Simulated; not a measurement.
# LiGeF3 (model cell, started as cubic perovskite with Ge in the octahedra), mode at Γ of 308.1i cm⁻¹, pattern of space group no. 38: energy from the parent against largest atomic shift, fitted and tested on a withheld row

System: LiGeF3 (model cell, started as cubic perovskite with Ge in the octahedra), mode at Γ of 308.1i cm⁻¹, pattern of space group no. 38, 1 Li, 1 Ge and 3 F in the cell. Cell as run: a = 4.340, b = 4.340, c = 4.340 Å, angles 90.0, 90.0, 90.0°, 5 atoms. From the study “LiGeF3 (model cell, started as cubic perovskite with Ge in the octahedra): following an unstable mode”.

Method: DFT r2SCAN, scalar-relativistic, plane waves, PAW; PAW set soft_1. Settings shared by all rows: cutoff 500 eV. Each path keeps the symmetry of its pattern, so a lower phase may lie along a pattern not tried. The q mesh stands for a supercell only 8.7 Å across, so branches between the solved wavevectors are rough. The starting cell was built on a prototype and not taken from a measurement, so the phase need not exist.

Computed values, one withheld:

| largest atomic shift (Å) | energy from the parent (meV/atom) |
| --- | --- |
| 0 | 0.0 |
| 0.04 | -2.4 |
| 0.08 | -9.3 |
| 0.14 | -25.7 |
| 0.22 | -50.5 |
| 0.32 | ? |
| 0.45 | 42.7 |

Q: Fit the rows given and predict the energy from the parent at largest atomic shift = 0.32 Å.

**Law.** Measured from the parent, where it is zero, the energy is expanded in even powers of the amplitude, as for a mode whose two signs are alike. In symbols, E = c2 u² + c4 u⁴ + c6 u⁶, with energy from the parent in meV/atom.

**Fit.** Least squares on 5 rows gives c2 = -1503.68, c4 = 9841.45 and c6 = -6788.03.

| largest atomic shift (Å) | computed | fit | computed − fit |
| --- | --- | --- | --- |
| 0.04 | -2.4 | -2.38 | -0.02 |
| 0.08 | -9.3 | -9.22 | -0.08 |
| 0.14 | -25.7 | -25.74 | 0.04 |
| 0.22 | -50.5 | -50.49 | -0.01 |
| 0.45 | 42.7 | 42.70 | 0.00 |

The quadratic term is negative, so the parent is unstable along this mode; the fit's minimum lies at u = 0.289 Å, 60.9 meV/atom down.

**Prediction.** At largest atomic shift = 0.32 Å the law predicts -58.07 meV/atom. The computed value is -60.4 meV/atom, 2.33 below the prediction (4.0 % of it). The row lies between fitted rows, so this is an interpolation. The miss is 57 times the rms residual of the fit, 0.04.

So the prediction fails: the law follows the fitted rows but not this one.

Measured cost of this study's runs, whether or not they are used above (r2SCAN, LiGeF3, 5 atoms, cutoff 500 eV), all on 8 threads of AMD EPYC 7B13 (Zen 3), shared host:

| run | k-mesh | q-mesh | runs | wall time |
| --- | --- | --- | --- | --- |
| SCF | 4×4×4 | – | 1 | 1.9 s |
| cell relaxation | 6×6×6 | – | 2 | 3.6 to 6.9 s each |
| cell relaxation | 8×8×8 | – | 1 | 2.7 s |
| DFPT phonons | 8×8×8 | – | 1 | 99 s |
| cell relaxation | 12×12×12 | – | 4 | 4.5 s to 3.8 min each |
| DFPT phonons | 12×12×12 | – | 1 | 3.5 min |
| DFPT phonons | 12×12×12 | 2×2×2 | 1 | 10 min |
| SCF | 12×12×12 | – | 22 | 2.4 to 38 s each |
| cell relaxation | 6×6×4 | – | 1 | 8.5 s |
| DFPT phonons | 6×6×4 | – | 1 | 2.9 min |
| DFPT phonons | 6×6×6 | – | 1 | 1.9 min |

[Hosts, paths, dates, database ids (printed as entryN), source tags and the programs' standing remarks are cut or masked in the printed files.]
